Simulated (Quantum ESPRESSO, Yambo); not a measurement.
# WO2 (2H monolayer): G0W0 with Yambo, start to end, part 2 of 2

How does a plane-wave GW calculation on WO2 (2H monolayer) run from the first input to the gap?

Quantum ESPRESSO 7.5 and Yambo 5.3.0; PBE and many-body steps on it, plane waves. Known limits of the many-body steps: not at the basis limit; no spin-orbit coupling.

So far. Step 3 (Bands along the symmetry lines): The gap is 1.366 eV, as in the run before at this level. Step 4 (Empty states on the mesh, 9×9×1 mesh, 84 bands): On this mesh the gap is 1.366 eV.

**5. Conversion and set-up**

This step: Yambo 5.3.0; conversion and set-up on PBE, plane waves, norm-conserving pseudopotentials.

The states are converted to the many-body program's format and the q mesh is built.

Started as:

```sh
$ (cd o/x.save; p2y > p2y.log; mv SAVE ../..); yambo > setup.log
```

The program printed:

```text
 Yambo, version 5.3.0

 [02] CORE Variables Setup
 =========================

  [02.01] Unit cells
  ==================

  Cell kind             :  HCP
  Atoms in the cell     :  W  O
  number of W  atoms    :  1
  number of O  atoms    :  2

  List of atomic masses
  Mass of W     :  183.8400
  Mass of O     :  15.99900

  List of atomic coordinates    : [cc]
  W1       : -0.26776E-09   3.0918       14.173      order 1
  O1       :   2.67762   1.54592  16.50579  order 2
  O2       :   2.67762   1.54592  11.84010  order 3

  Alat factors          :   5.35524   4.63777  28.34589 [a.u.]
  Direct lattice volume :  704.0084 [a.u.]
  Direct lattice vectors:  A[ 1 ]  A[ 2 ]  A[ 3 ]
   A[ 1 ]:  1.000000 -0.000000  0.000000  [iru]
   5.355235 -0.000000  0.000000  [cc]
   A[ 2 ]: -0.500000  1.000000  0.000000  [iru]
  -2.677618  4.637770  0.000000  [cc]
   A[ 3 ]:  0.000000  0.000000  1.000000  [iru]
    0.00000   0.00000  28.34589  [cc]

  Recip. lattice volume :  0.352340 [a.u.]
  Recip. lattice vectors:  B[ 1 ]  B[ 2 ]  B[ 3 ]
   B[ 1 ]:  1.000000  0.500000  0.000000  [iku]
   1.173279  0.677393 -0.000000  [cc]
   B[ 2 ]:  0.000000  1.000000  0.000000  [iku]
   0.000000  1.354786 -0.000000  [cc]
   B[ 3 ]:  0.000000  0.000000  1.000000  [iku]
  -0.000000 -0.000000  0.221661  [cc]

  [02.02] Symmetries
  ==================

  Inversion symmetry    : yes
  Spatial inversion     : no
  Inversion index       :  13
  K-space Time-reversal : yes
  Magnetic symmetries   : no
  Time-reversal derived K-space symmetries:  13  24
  Group table correct   : yes
  Symmetries units      :  [cc]

   [S  1]:   1.0000       0.0000       0.0000     -0.22138E-16   1.0000       0.0000       0.0000       0.0000       1.0000
   [S  2]:  -1.0000       0.0000       0.0000      0.40516E-15   1.0000       0.0000       0.0000       0.0000      -1.0000
   [S  3]: -0.500000  0.866025  0.000000 -0.866025 -0.500000  0.000000  0.000000  0.000000  1.000000
[...]
[S  9]: -0.500000 -0.866025  0.000000  0.866025 -0.500000  0.000000  0.000000  0.000000 -1.000000
   [S 10]: -0.500000  0.866025  0.000000 -0.866025 -0.500000  0.000000  0.000000  0.000000 -1.000000
     [... 12 further rows ...]
   [S*23]: -0.500000 -0.866025 -0.000000 -0.866025  0.500000 -0.000000 -0.000000 -0.000000 -1.000000
   [S*24]: -0.500000  0.866025 -0.000000  0.866025  0.500000 -0.000000 -0.000000 -0.000000 -1.000000

  [02.03] Reciprocal space
  ========================

  nG shells         :  2907
  nG charge         :   58047
  nG WFs            :   9207
  nC WFs            :   7299
  G-vecs. in first 80 shells:  [ Number ]
    1   3   5   7   9  11  13  19  31
    43   55   57   69   81   83   95   97  109
   111  123  129  141  153  165  167  179  191
[...]
751   775   787   793   805   817   829   853
  ...
  Shell energy in first 80 shells:  [ mHa ]
[...]
WF components:   7269
  K [ 3]         [rlu]:  0.000000  0.222222  0.000000
         WF components:   7249
[...]
K [ 8]         [rlu]:  0.111111  0.333333  0.000000
[...]
K [ 9]         [rlu]:  0.111111  0.444444  0.000000
[...]
K [10]         [rlu]:  0.222222  0.222222  0.000000
[...]
K [11]         [rlu]:  0.222222  0.333333  0.000000
         WF components:   7282
  K [12]         [rlu]:  0.333333  0.333333  0.000000
         WF components:   7299

  [02.05] Energies & Occupations
  ==============================

  [X] === General ===
  [X] Electronic Temperature                        :  0.000000  0.000000 [eV K]
  [X] Bosonic    Temperature                        :  0.000000  0.000000 [eV K]
  [X] Finite Temperature mode                       : no
  [X] El. density                                   :  0.24923E+24 [cm-3]
  [X] Fermi Level                                   :  0.051032 [eV]

  [X] === Gaps and Widths ===
  [X] Conduction Band Min                           :  1.365551 [eV]
  [X] Valence Band Max                              :  0.000000 [eV]
  [X] Filled Bands                                  :  13
  [X] Empty Bands                                   :   14   84
  [X] Direct Gap                                    :  1.895810 [eV]
  [X] Direct Gap localized at k                     :  1
  [X] Indirect Gap                                  :  1.365551 [eV]
  [X] Indirect Gap between kpts                     :   1  12
  [X] Last valence band width                       :  2.213142 [eV]
  [X] 1st conduction band width                     :  1.799583 [eV]

  E @ K [ 1]:  [eV]
  -75.57760 -39.90122 -39.34062 -39.34062 -21.01933 -19.02742  -8.20951  -5.95342
[...]
occ @ K [ 1]
[...]
E @ K [ 2]:  [eV]
[...]
occ @ K [ 2]
[...]
E @ K [ 3]:  [eV]
[...]
occ @ K [ 3]
[...]
E @ K [ 8]:  [eV]
[...]
occ @ K [ 8]
[...]
E @ K [ 9]:  [eV]
[...]
occ @ K [ 9]
[...]
E @ K [10]:  [eV]
[...]
occ @ K [10]
[...]
E @ K [11]:  [eV]
[...]
occ @ K [11]
[...]
E @ K [12]:  [eV]
[...]
occ @ K [12]
[...]
0.000000  0.000000  0.000000  0.000000  0.000000  0.000000  0.000000  0.000000
   0.000000  0.000000  0.000000  0.000000  0.000000  0.000000  0.000000  0.000000

 [03] Transferred momenta grid and indexing
 ==========================================

 IBZ Q-points                                      :  12
 BZ  Q-points                                      :   81

 K/Q-points units:
 rlu = crystal or reduced units; cc = cartesian coordinates; iku = interal k-units

 Q [ 1]         [rlu]:  0.000000  0.000000  0.000000
 Q [ 2]         [rlu]: -0.28403E-17  0.11111       0.0000
 Q [ 3]         [rlu]: -0.56806E-17  0.22222       0.0000
[...]
Q [ 8]         [rlu]:  0.111111  0.333333  0.000000
 Q [ 9]         [rlu]:  0.111111  0.444444  0.000000
 Q [10]         [rlu]:  0.222222  0.222222  0.000000
 Q [11]         [rlu]:  0.222222  0.333333  0.000000
 Q [12]         [rlu]:  0.333333  0.333333  0.000000

  [03.01] X indexes
  =================

   [03.01.01] Sigma indexes
   ========================

 [06] Game Over & Game summary
```

**6. Screening and self-energy, 9×9×1 mesh, 84 bands, screening to 142.9 eV**

Now the one-shot GW correction: screening in the RPA, then the self-energy of the levels asked for.

This step: G0W0 on PBE, plane waves, norm-conserving pseudopotentials.

Contents of gw1.in:

```
HF_and_locXC
gw0
dyson
ppa
em1d
rim_cut
rim_w
RandQpts= 3000000
RandGvec= 100 RL
CUTGeo= "slab z"
RandGvecW= 9 RL
EXXRLvcs= 72 Ry
VXCRLvcs= 288 Ry
Chimod= "HARTREE"
% BndsRnXp
 1 | 84 |
%
NGsBlkXp= 10.5 Ry
% LongDrXp
 1 | 1 | 0 |
%
% GbndRnge
 1 | 84 |
%
DysSolver= "n"
ExtendOut
PPAPntXp= 27.21138 eV
% QPkrange
 1 | 12 | 12 | 18 |
%
```

Started as:

```sh
$ OMP_NUM_THREADS=1 mpirun -n 4 yambo -F gw1.in -J gw1 -C gw1 > gw1.log
```

The program printed:

```text
 Yambo, version 5.3.0

 [02] CORE Variables Setup
 =========================

  [... cell, symmetries and grids as in the set-up ...]

  [02.05] Energies & Occupations
  ==============================

  [X] === General ===
  [X] Electronic Temperature                        :  0.000000  0.000000 [eV K]
  [X] Bosonic    Temperature                        :  0.000000  0.000000 [eV K]
  [X] Finite Temperature mode                       : no
  [X] El. density                                   :  0.24923E+24 [cm-3]
  [X] Fermi Level                                   :  0.051032 [eV]

  [X] === Gaps and Widths ===
  [X] Conduction Band Min                           :  1.365551 [eV]
  [X] Valence Band Max                              :  0.000000 [eV]
  [X] Filled Bands                                  :  13
  [X] Empty Bands                                   :   14   84
  [X] Direct Gap                                    :  1.895810 [eV]
  [X] Direct Gap localized at k                     :  1
  [X] Indirect Gap                                  :  1.365551 [eV]
  [X] Indirect Gap between kpts                     :   1  12
  [X] Last valence band width                       :  2.213142 [eV]
  [X] 1st conduction band width                     :  1.799583 [eV]

 [03] Transferred momenta grid and indexing
 ==========================================

 IBZ Q-points                                      :  12
 BZ  Q-points                                      :   81

 K/Q-points units:
 rlu = crystal or reduced units; cc = cartesian coordinates; iku = interal k-units

 Q [ 1]         [rlu]:  0.000000  0.000000  0.000000
 Q [ 2]         [rlu]: -0.28403E-17  0.11111       0.0000
 Q [ 3]         [rlu]: -0.56806E-17  0.22222       0.0000
 Q [ 4]         [rlu]: -0.85209E-17  0.33333       0.0000
 Q [ 5]         [rlu]: -0.11361E-16  0.44444       0.0000
 Q [ 6]         [rlu]:  0.111111  0.111111  0.000000
 Q [ 7]         [rlu]:  0.111111  0.222222  0.000000
 Q [ 8]         [rlu]:  0.111111  0.333333  0.000000
 Q [ 9]         [rlu]:  0.111111  0.444444  0.000000
 Q [10]         [rlu]:  0.222222  0.222222  0.000000
 Q [11]         [rlu]:  0.222222  0.333333  0.000000
 Q [12]         [rlu]:  0.333333  0.333333  0.000000

 [04] Coloumb potential Random Integration (RIM)
 ===============================================

 Performing RIM of v_slab

  [04.01] RIM initialization
  ==========================

  * Diagonal components only detected *

  8 x (sBL volume)        :  0.034799 [a.u.]
  sBZ random points       :  3000000
  Points outside the sBZ  :  24000829
  RL volume               :  0.352340 [a.u.]
  Integrated volume       :  0.352328 [a.u.]

  [04.02] RIM integrals
  =====================

  Gamma point sphere radius             :  0.035345 [a.u.]
  Points outside the sphere             :  2398884
  [Int_sBZ(q=0) 1/q^2]*(Vol_sBZ)^(-1/3) =:  7.418172
                                 should be <:  7.795600

  Summary of Coulomb integrals for non-metallic bands |Q|[au] RIM/Bare

  Q [1] 0.100000E-4 0.951585 * Q [2] 0.150532 0.967599
  Q [6] 0.260729 1.014931 * Q [3] 0.301064 1.017546
  Q [7] 0.398270 1.015770 * Q [4] 0.451595 1.013631
  Q [10] 0.521457 1.010901 * Q [8] 0.542750 1.010222
  Q [5] 0.602127 1.008515 * Q [11] 0.656153 1.007207
  Q [9] 0.689823 1.006561 * Q [12] 0.782186 1.005092
  Non-periodic chartesian directions : none
  Optical renormalization            :  28.34589 [au]
  Polarizability dimension           : length

 [05] Coloumb potential CutOffslab
 =================================

 Cut directionsZ
 Slab Cutoff:Z
 Symmetry test passed : yes

 [06] Dipoles
 ============

  [06.01] Setup: observables and procedures
  =========================================

  [WARNING] [x,Vnl] slows the Dipoles computation. To neglect it rename the ns.kb_pp file

 [07] Dynamic Dielectric Matrix (PPA)
 ====================================

 [WR./gw1//ndb.pp]---------------------------------------------------------------
  Brillouin Zone Q/K grids (IBZ/BZ)                :   12   81   12   81
  RL vectors                                       :   9221 [WF]
  Coulomb cutoff potential                         : slab z
  Electronic Temperature                           :  0.000000 [K]
  Bosonic    Temperature                           :  0.000000 [K]
  PPA    diel. fun.  energies                      : Perdew, Burke & Ernzerhof(X)+Perdew, Burke & Ernzerhof(C)
  wavefunctions                                    : Perdew, Burke & Ernzerhof(X)+Perdew, Burke & Ernzerhof(C)
  Global Gauge                                     : length
  X matrix size                                    :   395
  X band range                                     :    1   84
  X e/h energy range                               : -1.000000 -1.000000 [eV]
  X Time ordering                                  : R
  X Hxc Kernel                                     : HARTREE
  X Drude frequency                                :  0.000000  0.000000
  X poles                                          :  100.0000 [o/o]
  RL vectors in the sum                            :   9221
  [r,Vnl] included                                 : yes
  Field direction                                  :  0.707107E-5  0.707107E-5   0.00000
  BZ energy Double Grid                            : no
  BZ energy DbGd points                            : 0
  BZ Q point size factor                           : -1.000000
  X Optical Averaged directions                    : none

 [08] Local Exchange-Correlation + Non-Local Fock
 ================================================

 [VXC] Plane waves :   58047
 [EXS] Plane waves :   7295

 QP @ state[ 1 ] K range:   1  12
 QP @ state[ 1 ] b range:  12  18

 [xc] Functional : Perdew, Burke & Ernzerhof(X)+Perdew, Burke & Ernzerhof(C)
 [xc] LIBXC used to calculate xc functional
  PP Number of Atomic Species                      :  2
  NLCC RL compoments                               :   58047
  PP Number of Atomic Species                      :  2
  NLCC RL compoments                               :   58047

 [xc] E_xc :  -14.65466 [Ha]
      E_xc :  -29.30932 [Ry]

  Local XC kind (lXC) : Perdew, Burke & Ernzerhof(X)+Perdew, Burke & Ernzerhof(C)
  Non-Local XC kind (nlXC) : Hartree-Fock

  Corrections @ K [1] :  [eV]
 <12|nlXC|12> = -24.15691 -0.83497E-17 <12|lXC|12> = -18.79103 -0.37763E-15
 <13|nlXC|13> = -19.11289 -0.51324E-18 <13|lXC|13> = -17.93175 -0.59005E-17
 <14|nlXC|14> = -15.07292 -0.10842E-17 <14|lXC|14> = -19.50762  0.000000
 <15|nlXC|15> = -15.07293 -0.38256E-17 <15|lXC|15> = -19.50764  0.18882E-15
 <16|nlXC|16> = -8.870235  0.82855E-18 <16|lXC|16> = -14.02361  0.47204E-16
 <17|nlXC|17> = -12.34341  0.43794E-18 <17|lXC|17> = -18.48887  0.37763E-15
 <18|nlXC|18> = -12.34342  0.20674E-18 <18|lXC|18> = -18.48887  0.000000

  Corrections @ K [2] :  [eV]
 <12|nlXC|12> = -24.61161  0.58360E-17 <12|lXC|12> = -19.38714 -0.88508E-16
 <13|nlXC|13> = -19.75435 -0.13515E-16 <13|lXC|13> = -18.29733 -0.37763E-15
 <14|nlXC|14> = -14.77644  0.21004E-17 <14|lXC|14> = -19.35084  0.94408E-16
[...]
Corrections @ K [3] :  [eV]
[...]
Corrections @ K [4] :  [eV]
[...]
Corrections @ K [5] :  [eV]
[...]
[... 6 further k-points ...]
  Corrections @ K [12] :  [eV]
[...]
<14|nlXC|14> = -13.20214 -0.27321E-17 <14|lXC|14> = -17.72521  0.000000
 <15|nlXC|15> = -12.39557  0.75139E-18 <15|lXC|15> = -19.40752 -0.37763E-15
 <16|nlXC|16> = -13.49474  0.90216E-18 <16|lXC|16> = -19.74155  0.000000
 <17|nlXC|17> = -13.10090 -0.68582E-18 <17|lXC|17> = -19.78468 -0.94408E-16
 <18|nlXC|18> = -8.883463  0.17950E-18 <18|lXC|18> = -16.82834  0.18882E-15

  [08.01] Hartree-Fock occupations report
  =======================================

  [Hartree-Fock] === General ===
  [Hartree-Fock] Electronic Temperature             :  0.000000  0.000000 [eV K]
  [Hartree-Fock] Bosonic    Temperature             :  0.000000  0.000000 [eV K]
  [Hartree-Fock] Finite Temperature mode            : no
  [Hartree-Fock] El. density                        :  0.24923E+24 [cm-3]
  [Hartree-Fock] Fermi Level                        :  0.051032 [eV]

  [Hartree-Fock] === Gaps and Widths ===
  [Hartree-Fock] Conduction Band Min                :  5.888617 [eV]
  [Hartree-Fock] Valence Band Max                   : -1.181146 [eV]
  [Hartree-Fock] Filled Bands                       :  13
  [Hartree-Fock] Empty Bands                        :   14   84
  [Hartree-Fock] Direct Gap                         :  7.511653 [eV]
  [Hartree-Fock] Direct Gap localized at k          :  1
  [Hartree-Fock] Indirect Gap                       :  7.069762 [eV]
  [Hartree-Fock] Indirect Gap between kpts          :   1  12
  [Hartree-Fock] Last valence band width            :  2.881941 [eV]
  [Hartree-Fock] 1st conduction band width          :  2.960134 [eV]

 [09] Dyson equation: Newton solver
 ==================================

  [09.01] RIM-W interpolation
  ===========================

  [WARNING] RIM-W works only for 2D semiconductors with slab cutoff
  Found compatible q grid: 2D
  q_min[ 1 ]:  0.11111      0.10465E-11   0.0000     [rlu]
   0.111111  0.055556  0.000000 [iku]
  q_min[ 2 ]:  0.28403E-17  0.11111       0.0000     [rlu]
   0.28403E-17  0.11111       0.0000     [iku]
  G-vectors :   9
  G-vectors loaded:   63
  Number of interpolated frequencies:  2

  Evaluating coefficients q = 0
  Evaluating coefficients q = 0

  [09.02] RIM-W integrals
  =======================

  8 x (sBL volume)        :  0.034799 [a.u.]
  sBZ random points       :  3000000
  Points outside the sBZ  :  24000829
  RL volume               :  0.352340 [a.u.]
  Integrated volume       :  0.352328 [a.u.]

  [09.03] RIM integrals
  =====================

  Comparison between head Wc = W - v averages: < Wc > [au] RIM-W/RIM

   < -Wc [Q = 1] > 0.263883E-1 0.287258E-4 * < -Wc [Q = 2] > 0.004819 0.004670
   < -Wc [Q = 3] > 0.930915E-3 0.913610E-3 * < -Wc [Q = 4] > 0.323148E-3 0.319749E-3
   < -Wc [Q = 5] > 0.147847E-3 0.146869E-3 * < -Wc [Q = 6] > 0.001338 0.001308
   < -Wc [Q = 7] > 0.451433E-3 0.445971E-3 * < -Wc [Q = 8] > 0.197062E-3 0.195654E-3
   < -Wc [Q = 9] > 0.101194E-3 0.100717E-3 * < -Wc [Q = 10] > 0.220195E-3 0.218605E-3
   < -Wc [Q = 11] > 0.116929E-3 0.116382E-3 * < -Wc [Q = 12] > 0.707078E-4 0.704740E-4

  Comparison between head Wc = W - v averages: < Wc > [au] RIM-W/RIM

   < -Wc [G = 1,G`=0] > 0.263883E-1 0.287258E-4 * < -Wc [G = 2,G`=0] >-0.001675 0.000000
   < -Wc [G = 3,G`=0] >-0.001675 0.000000 * < -Wc [G = 4,G`=0] > 0.764322E-4  0.00000
   < -Wc [G = 5,G`=0] > 0.764322E-4  0.00000 * < -Wc [G = 6,G`=0] > 0.260306E-4  0.00000
   < -Wc [G = 7,G`=0] > 0.260306E-4  0.00000 * < -Wc [G = 8,G`=0] >-0.152427E-4  0.00000
   < -Wc [G = 9,G`=0] >-0.152427E-4  0.00000

 [10] G0W0 (W PPA)
 =================

 [  GW  ] Bands range     :    1   84
 [GW/PPA] G damping       :  0.100000 [eV]

 QP @ state[ 1 ] K range:   1  12
 QP @ state[ 1 ] b range:  12  18

  Sc/G bands                                       :    1   84
  Sc/G damping                                     :  0.100000 ev
  Sc bands terminator                              : no
  Sx RL components                                 :   7295

  QP @ state[ 1 ] K range                          :   1  12
  QP @ state[ 1 ] b range                          :  12  18
  GF energies kind                                 : Perdew, Burke & Ernzerhof(X)+Perdew, Burke & Ernzerhof(C)
  GF WF`s kind                                     : Perdew, Burke & Ernzerhof(X)+Perdew, Burke & Ernzerhof(C)
  Xs energies kind                                 : Perdew, Burke & Ernzerhof(X)+Perdew, Burke & Ernzerhof(C)
  Xs WF`s kind                                     : Perdew, Burke & Ernzerhof(X)+Perdew, Burke & Ernzerhof(C)

 [14] Game Over & Game summary
```

Numbers from this step:

| Property | Result |
| --- | --- |
| G0W0 gap on the mesh | 2.699 eV |
| starting gap on the mesh | 1.366 eV |
| k of the valence top | 0, 0, 0 |
| k of the conduction bottom | 0.3333, 0.3333, 0 |
| least direct G0W0 gap on the computed points | 3.362 eV |
| Z at the valence top | 0.7783 |
| Z at the conduction bottom | 0.7861 |

The gap on the mesh goes from 1.37 eV to 2.70 eV, a correction of +1.33 eV.

Limits: finite bands, cutoff and mesh; no spin-orbit coupling. v1 is the top filled band, c1 the lowest empty one. The levels before and after the correction (eV, zero at the valence-band top of each column):

```tsv
	conduction bottom	valence top
Kohn-Sham	1.37	0.00
G0W0	2.70	0.00
```

```tsv
	level	energy (eV)
Kohn-Sham	Γ v2	-3.532
Kohn-Sham	Γ v1	0.000
Kohn-Sham	Γ c1-c2	1.896
Kohn-Sham	Γ c3	2.853
Kohn-Sham	Γ c4	2.924
Kohn-Sham	(0.333 0.333 0) v2	-3.894
Kohn-Sham	(0.333 0.333 0) v1	-1.597
Kohn-Sham	(0.333 0.333 0) c1	1.366
Kohn-Sham	(0.333 0.333 0) c2	4.377
Kohn-Sham	(0.333 0.333 0) c3	4.523
Kohn-Sham	(0.333 0.333 0) c4	5.037
G0W0	Γ v2	-3.984
G0W0	Γ v1	0.000
G0W0	Γ c1-c2	3.362
G0W0	Γ c3	3.746
G0W0	Γ c4	4.483
G0W0	(0.333 0.333 0) v2	-4.298
G0W0	(0.333 0.333 0) v1	-1.656
G0W0	(0.333 0.333 0) c1	2.699
G0W0	(0.333 0.333 0) c2	5.985
G0W0	(0.333 0.333 0) c3	6.102
G0W0	(0.333 0.333 0) c4	6.776
```

**7. Where the time went**

Times are wall times on the hardware named with each run, good to a factor of about two.

```tsv
step	time	memory (GiB)
ground state	11 s	0.38
bands along the symmetry lines	5 s	0.3
empty states on the mesh	15 s	0.46
```

**8. Results**

| Quantity | Value |
| --- | --- |
| PBE gap | 1.37 eV, indirect |
| G0W0 gap on the mesh | 2.70 eV |
| GW settings | 9×9×1 mesh, 84 bands, screening to 142.9 eV, Godby-Needs plasmon pole |
| known limits | not at the basis limit; no spin-orbit coupling |

G0W0 moves the gap on the mesh from 1.37 eV to 2.70 eV (+1.33 eV), with Z of 0.78 and 0.79 at the edges. The dearest step here is «screening and self-energy». Bands and cutoff are finite, so the gap is not at the basis limit. The miss can reach some tenths of an eV and take either sign; the mesh is an error of its own. The many-body steps are scalar-relativistic: spin-orbit coupling is not in them.

[Paths, hosts, dates, memory and timing lines, banners, echoed tables and standing remarks are left out of the program output.]

[Logs are printed without paths, hosts, clocks, repeated set-up lines and the standing remarks that a program may print on its own settings, such as how far it seeks lower states.]

[Runs of the session that timed out or met a known fault of the program may be left out.]

[Hosts, paths, dates, database ids (printed as entryN), source tags and the programs' standing remarks are cut or masked in the printed files.]
